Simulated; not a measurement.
# Phonons of Ti-W-W-Ti stack of (111) layers

Question: is the lattice of Ti-W-W-Ti stack of (111) layers stable, and if so, what are its coupling constant and resistivity?

Calculated with an electronic-structure code; DFT PBEsol, scalar-relativistic, plane waves, PAW; PAW set soft_1.

This is a report of a sequence of runs, with most program output left out.

**1. The starting structure**

The cell holds 4 atoms: 2 Ti and 2 W. Its edges and angles: a = 2.815 Å, b = 2.815 Å, c = 17.896 Å, α = 90.0°, β = 90.0°, γ = 120.0°. Vacuum lies along c.

**2. Relaxing cell and atoms**

The structure is brought to rest under this functional.

The input, input.yaml:

```yaml
crystal:
  lattice:
    - [2.81524, 0.0, 0.0]
    - [-1.40762, 2.43807, 0.0]
    - [0.0, 0.0, 17.8959]
  atoms:
    - { symbol: Ti, position: [0.0, 0.0, 0.30733294] }
    - { symbol: W, position: [0.33333333, 0.66666667, 0.43577765] }
    - { symbol: W, position: [0.66666667, 0.33333333, 0.56422235] }
    - { symbol: Ti, position: [0.0, 0.0, 0.69266706] }
  periodic: [true, true, false]
kpoints:
  mp_grid: { grid: [12, 12, 1] }
hamiltonian:
  xc: pbesol
  pseudopotentials: { kind: paw, paw: { folder: soft_1 }, xc_functional: pbe }
scf:
  occupations: { method: gaussian, width: 0.1 }
output:
  forces: true
  stress: true
  eigenvalues: true
relax:
  adjacent_minimum: "off"
  f_tol: 0.005
  max_steps: 80
  cell: { stress_2d_tol: 0.02 }
```

Command:

```sh
> dft run input.yaml --threads 4 --pin off --max-ram 12288MiB --backend cpu --events-out ev --progress --plain --runs-dir out
```

It took 31 s on 4 threads of Arm Neoverse V1, shared host; peak memory 0.69 GiB.

Relaxation path:

| step | energy less that of the first step (eV) | largest force component (eV/Å) | volume (Å³) |
| --- | --- | --- | --- |
| 1 | 0.0000 | 0.2667 | 258.02 |
| 2 | -0.0132 | 0.6036 | 254.71 |
| 3 | -0.0082 | 0.2609 | 252.67 |
| 4 | -0.0471 | 0.1067 | 250.87 |
| 5 | -0.0501 | 0.0566 | 247.72 |
| 6 | -0.0509 | 0.0044 | 248.56 |
| 7 | -0.0509 | 0.0005 | 248.64 |
| 8* | -0.0502 | 0.0005 | 248.64 |

Relaxation steps marked * repeat the geometry before them on a plane-wave basis chosen anew for their cell, so energy and pressure can jump there. Relaxation step 3 was tried and not accepted.

The run keeps the 12 symmetry operations that it works with, so distortions that break them were not tested.

| cell as run | before | after | change |
| --- | --- | --- | --- |
| a (Å) | 2.815 | 2.764 | -1.8 % |
| b (Å) | 2.815 | 2.764 | -1.8 % |

The atoms that moved most (Å, along periodic axes as changes of fractional coordinates times the final cell, across vacuum about the mean position):

| atom | dx | dy | dz | length |
| --- | --- | --- | --- | --- |
| Ti4 | 0.000 | 0.000 | 0.154 | 0.154 |
| Ti1 | 0.000 | 0.000 | -0.154 | 0.154 |
| W2 | 0.000 | 0.000 | -0.059 | 0.059 |
| W3 | 0.000 | 0.000 | 0.059 | 0.059 |

The relaxed structure:

```xyz
4
Lattice="2.7636 0.0000 0.0000 -1.3818 2.3933 0.0000 0.0000 0.0000 37.5918" Properties=species:S:1:pos:R:3
Ti    0.0000    0.0000    5.3459
W     0.0000    1.5956    7.7397
W     1.3818    0.7978   10.1562
Ti    0.0000    0.0000   12.5500
```

Numbers from this step:

```
metallic on mesh  : yes
gap on the k-mesh : 0 eV
```

The relaxation ends with a largest force component of 4.8e-4 eV/Å.

**3. Relaxing tightly for phonons**

Residual forces and stress shift phonon frequencies, so the cell is relaxed again, with tight thresholds and the mesh and smearing of this input.

input.yaml, the sections that differ from step 2:

```yaml
crystal:
  lattice:
    - [2.7635850169, 0.0, 0.0]
    - [-1.3817925084, 2.3933348301, 0.0]
    - [0.0, 0.0, 37.5918017562]
  atoms:
    - { symbol: Ti, position: [0.0, 0.0, 0.142208271] }
    - { symbol: W, position: [0.3333333333, 0.6666666667, 0.2058882265] }
    - { symbol: W, position: [0.6666666667, 0.3333333333, 0.2701703598] }
    - { symbol: Ti, position: [0.0, 0.0, 0.3338503153] }
  periodic: [true, true, false]
scf:
  occupations: { method: methfessel_paxton, width: 0.2 }
relax:
  adjacent_minimum: "off"
  f_tol: 0.001
  max_steps: 60
  cell: { stress_2d_tol: 0.002 }
# kpoints, hamiltonian, output: as in step 2
```

Run time: 17 s. Hardware: 4 threads; peak memory 0.69 GiB.

The steps of the relaxation:

| step | energy less that of the first step (eV) | largest force component (eV/Å) | volume (Å³) |
| --- | --- | --- | --- |
| 1 | 0.0000 | 0.0151 | 248.64 |
| 2 | -0.0001 | 0.0316 | 248.08 |
| 3 | -0.0003 | 0.0064 | 248.01 |
| 4 | -0.0003 | 0.0006 | 248.09 |
| 5 | -0.0003 | 0.0006 | 248.09 |

The log counts 1 steps on a newly chosen plane-wave basis, not all of them marked here; energy and pressure can jump at such steps.

| cell as run | before | after | change |
| --- | --- | --- | --- |
| a (Å) | 2.764 | 2.761 | -0.1 % |
| b (Å) | 2.764 | 2.761 | -0.1 % |

The relaxed structure:

```xyz
4
Lattice="2.7605 0.0000 0.0000 -1.3803 2.3907 0.0000 0.0000 0.0000 37.5918" Properties=species:S:1:pos:R:3
Ti    0.0000    0.0000    5.3374
W     0.0000    1.5938    7.7370
W     1.3803    0.7969   10.1589
Ti    0.0000    0.0000   12.5585
```

**4. Phonons: q 2×2×1, k 6×6×1**

Couplings are defined for a stable lattice alone, so phonons come first.

The input, input.yaml:

```yaml
crystal:
  lattice:
    - [2.760506724, 0.0, 0.0]
    - [-1.380253362, 2.3906689503, 0.0]
    - [0.0, 0.0, 37.5918017562]
  atoms:
    - { symbol: Ti, position: [0.0, 0.0, 0.1419822621] }
    - { symbol: W, position: [0.3333333333, 0.6666666667, 0.2058158707] }
    - { symbol: W, position: [0.6666666667, 0.3333333333, 0.2702427156] }
    - { symbol: Ti, position: [0.0, 0.0, 0.3340763242] }
  periodic: [true, true, false]
kpoints:
  mp_grid: { grid: [6, 6, 1] }
hamiltonian:
  xc: pbesol
  pseudopotentials: { kind: paw, paw: { folder: soft_1 }, xc_functional: pbe }
scf:
  occupations: { method: methfessel_paxton, width: 0.2 }
output:
  eigenvalues: true
phonons:
  method: dfpt
  qmesh: [2, 2, 1]
  temperatures: { t_max: 1000, t_step: 50 }
  qpath:
    path:
      - [0.0, 0.0, 0.0]
      - [0.5, 0.0, 0.0]
      - [0.33333333, 0.33333333, 0.0]
      - [0.0, 0.0, 0.0]
    npoints: 10
```

Wall time 1.9 min (4 threads); peak memory 1.1 GiB; 7 min of CPU time.

Numbers from this step:

```
share of imaginary modes in the plain interpolation between solved wavevectors : 0.0737
highest frequency, solved or plainly interpolated                              : 238.2 cm⁻¹
```

Solved on the 2×2×1 mesh alone; all other wavevectors are interpolated. The phonon branches at the labelled points (cm⁻¹):

| point | branch 1 | branch 2 | branch 3 | branch 4 | branch 9 | branch 10 | branch 11 | branch 12 |
| --- | --- | --- | --- | --- | --- | --- | --- | --- |
| Γ | -93 | -93 | -54 | -54 | 0 | 129 | 214 | 232 |
| halfway | -38 | -32 | 42 | 83 | 147 | 170 | 192 | 203 |
| M | 66 | 72 | 78 | 83 | 194 | 202 | 216 | 238 |
| halfway | 67 | 80 | 97 | 110 | 190 | 195 | 209 | 228 |
| K | 68 | 91 | 108 | 108 | 187 | 188 | 206 | 206 |
| halfway | -31 | 64 | 70 | 84 | 158 | 174 | 192 | 194 |
| Γ | -93 | -93 | -54 | -54 | 0 | 129 | 214 | 232 |

Among the solved wavevectors the lowest mode, translations apart, is -93.4 cm⁻¹, imaginary.

**5. Lattice stability: q 3×3×1, k 9×9×1**

An imaginary mode on so few k-points may come from the sampling, so the phonons are repeated with another q and k mesh.

input.yaml, as its differences from that of step 4:

```diff
@@ -12,3 +12,3 @@
 kpoints:
-  mp_grid: { grid: [6, 6, 1] }
+  mp_grid: { grid: [9, 9, 1] }
 hamiltonian:
@@ -22,3 +22,3 @@
   method: dfpt
-  qmesh: [2, 2, 1]
+  qmesh: [3, 3, 1]
   temperatures: { t_max: 1000, t_step: 50 }
```

It took 6.1 min on 4 threads; peak memory 1.5 GiB.

This step gave:

* share of imaginary modes in the plain interpolation between solved wavevectors: 0.2283
* highest frequency, solved or plainly interpolated: 221.9 cm⁻¹

Solved on the 3×3×1 mesh alone; all other wavevectors are interpolated. The phonon branches at the labelled points (cm⁻¹):

| point | branch 1 | branch 2 | branch 3 | branch 4 | branch 9 | branch 10 | branch 11 | branch 12 |
| --- | --- | --- | --- | --- | --- | --- | --- | --- |
| Γ | -91 | -91 | -64 | -64 | 0 | 118 | 208 | 222 |
| halfway | -70 | -70 | -44 | -26 | 144 | 157 | 212 | 212 |
| M | -58 | -15 | 14 | 43 | 193 | 198 | 201 | 220 |
| halfway | -52 | -30 | 47 | 65 | 182 | 184 | 193 | 207 |
| K | -68 | 36 | 62 | 62 | 152 | 166 | 189 | 189 |
| halfway | -80 | -70 | 27 | 42 | 147 | 161 | 208 | 212 |
| Γ | -91 | -91 | -64 | -64 | 0 | 118 | 208 | 222 |

The modes has structure finer than the step of the table below, so its rows give means over 10 cm⁻¹, whole bins alone (the curve runs from -101 to 238 cm⁻¹). Peaks (cm⁻¹: height): Ti -60.7: 0.0516, 29.1: 0.0171, 71.8: 0.0419, 97.5: 0.0329, 191.5: 0.0439, 210.8: 0.0725; W -58.6: 0.0308, 69.7: 0.0332, 97.5: 0.0463, 127.4: 0.0295, 178.7: 0.0325, 191.5: 0.0297, 212.9: 0.0338.

Phonopy on the run's constants, 21x21x1 mesh, Gaussian sigma 2.4 cm⁻¹. Modes against wavenumber; means over each step; values in 1/cm⁻¹/cell:

| wavenumber (cm⁻¹) | Ti | W |
| --- | --- | --- |
| -90 | 0.00653 | 0.00199 |
| -80 | 0.0198 | 0.0148 |
| -70 | 0.0288 | 0.0188 |
| -60 | 0.0442 | 0.0268 |
| -50 | 0.0233 | 0.0137 |
| -40 | 0.0164 | 0.0105 |
| -30 | 0.0126 | 0.00880 |
| -20 | 0.0114 | 0.00813 |
| -10 | 0.00318 | 0.00415 |
| 0 | 9.6e-4 | 0.00205 |
| 10 | 0.00251 | 0.00488 |
| 20 | 0.00648 | 0.0115 |
| 30 | 0.0123 | 0.0118 |
| 40 | 0.0127 | 0.0168 |
| 50 | 0.0225 | 0.0195 |
| 60 | 0.0251 | 0.0244 |
| 70 | 0.0354 | 0.0304 |
| 80 | 0.0139 | 0.0183 |
| 90 | 0.0177 | 0.0265 |
| 100 | 0.0283 | 0.0397 |
| 110 | 0.0189 | 0.0235 |
| 120 | 0.0188 | 0.0238 |
| 130 | 0.0211 | 0.0267 |
| 140 | 0.0152 | 0.0230 |
| 150 | 0.00767 | 0.0182 |
| 160 | 0.00631 | 0.0193 |
| 170 | 0.00918 | 0.0272 |
| 180 | 0.0129 | 0.0289 |
| 190 | 0.0351 | 0.0280 |
| 200 | 0.0350 | 0.0242 |
| 210 | 0.0567 | 0.0277 |
| 220 | 0.0188 | 0.0158 |
| 230 | 2.6e-4 | 2.9e-4 |

No LO-TO term; unit eigenvectors of the mass-weighted matrix. The modes at Γ (shares of kinetic energy by element, %) (negative means imaginary):

| mode | frequency (cm⁻¹) | symmetry | Ti % | W % |
| --- | --- | --- | --- | --- |
| 1 | -91.3 | Eu | 79 | 21 |
| 2 | -91.3 | Eu | 79 | 21 |
| 3 | -63.5 | Eg | 100 | 0 |
| 4 | -63.5 | Eg | 100 | 0 |
| 5 | -35.1 | Eg | 0 | 100 |
| 6 | -35.1 | Eg | 0 | 100 |
| 7 | 0.0 | unnamed | 21 | 79 |
| 8 | 0.0 | unnamed | 21 | 79 |
| 9 | 0.0 | unnamed | 21 | 79 |
| 10 | 118.2 | A1g | 55 | 45 |
| 11 | 207.5 | A2u | 79 | 21 |
| 12 | 221.9 | A1g | 45 | 55 |

Displacements in mode 1 (-91.3 cm⁻¹), the largest set to 1:
```
Ti1 -0.54  1.00  0.00
W2   0.14 -0.26  0.00
W3   0.14 -0.26  0.00
Ti4 -0.54  1.00  0.00
```

Displacements in mode 11 (207.5 cm⁻¹), the largest set to 1:
```
Ti1  0.00  0.00  1.00
W2   0.00  0.00 -0.26
W3   0.00  0.00 -0.26
Ti4  0.00  0.00  1.00
```

Among the solved wavevectors the lowest mode, translations apart, is -91.3 cm⁻¹, imaginary.

**6. Phonons: Fermi–Dirac smearing of 0.3 eV**

The phonons are repeated on the same meshes with a wide Fermi–Dirac smearing, to see whether the soft mode comes from sharp features of the Fermi surface.

input.yaml, as its differences from that of step 5:

```diff
@@ -17,3 +17,3 @@
 scf:
-  occupations: { method: methfessel_paxton, width: 0.2 }
+  occupations: { method: fermi_dirac, width: 0.3 }
 output:
```

Wall time 6.3 min (4 threads); peak memory 1.6 GiB.

This step gave:

```yaml
share_of_imaginary_modes_in_the_plain_interpolation_between_solved_wavevectors: 0.0986
highest_frequency_solved_or_plainly_interpolated: 237.9 cm⁻¹
```

Solved on the 3×3×1 mesh alone; all other wavevectors are interpolated. The phonon branches at the labelled points (cm⁻¹):

| point | branch 1 | branch 2 | branch 3 | branch 4 | branch 9 | branch 10 | branch 11 | branch 12 |
| --- | --- | --- | --- | --- | --- | --- | --- | --- |
| Γ | -60 | -60 | -50 | -50 | 0 | 114 | 196 | 215 |
| halfway | -50 | -43 | 39 | 74 | 148 | 156 | 208 | 211 |
| M | 3 | 58 | 62 | 71 | 201 | 207 | 236 | 238 |
| halfway | 54 | 62 | 82 | 100 | 191 | 196 | 227 | 228 |
| K | 69 | 75 | 94 | 94 | 192 | 192 | 208 | 208 |
| halfway | -58 | 41 | 66 | 85 | 154 | 160 | 211 | 211 |
| Γ | -60 | -60 | -50 | -50 | 0 | 114 | 196 | 215 |

Among the solved wavevectors the lowest mode, translations apart, is -60.4 cm⁻¹, imaginary.

Between step 5 and this run (occupations Fermi-Dirac and smearing width 0.3 eV) the value for the highest frequency, solved or plainly interpolated moves from 222 cm⁻¹ to 238 cm⁻¹ (+7 %).

**7. Summary of results**

```yaml
phonon_run_of_the_rows_without_a_label_of_their_own: PBEsol, q 3×3×1, k 9×9×1
softest_mode_on_the_q_mesh: -91.3 cm⁻¹ at q = (0, 0, 0)
highest_frequency_solved_or_plainly_interpolated: 222 cm⁻¹
```

What this shows: The lattice is dynamically unstable at this level: a mode at q = (0, 0, 0) is imaginary, 91.3i cm⁻¹, so no harmonic coupling constant or resistivity is defined for this structure. These meshes are coarse, and single modes of a metal can move by tens of cm⁻¹ with the k mesh. Spin–orbit coupling, left out here, matters for W. The phonon runs are not spin-polarised. The PAW files were made for PBE; under other functionals the run regenerates their frozen core. The structure was built by hand as an ordered model, and its stability against other phases was not tested.

[Logs are printed without paths, hosts, clocks, repeated set-up lines and the standing remarks that a program may print on its own settings, such as how far it seeks lower states.]

[Hosts, paths, dates, database ids (printed as entryN), source tags and the programs' standing remarks are cut or masked in the printed files.]
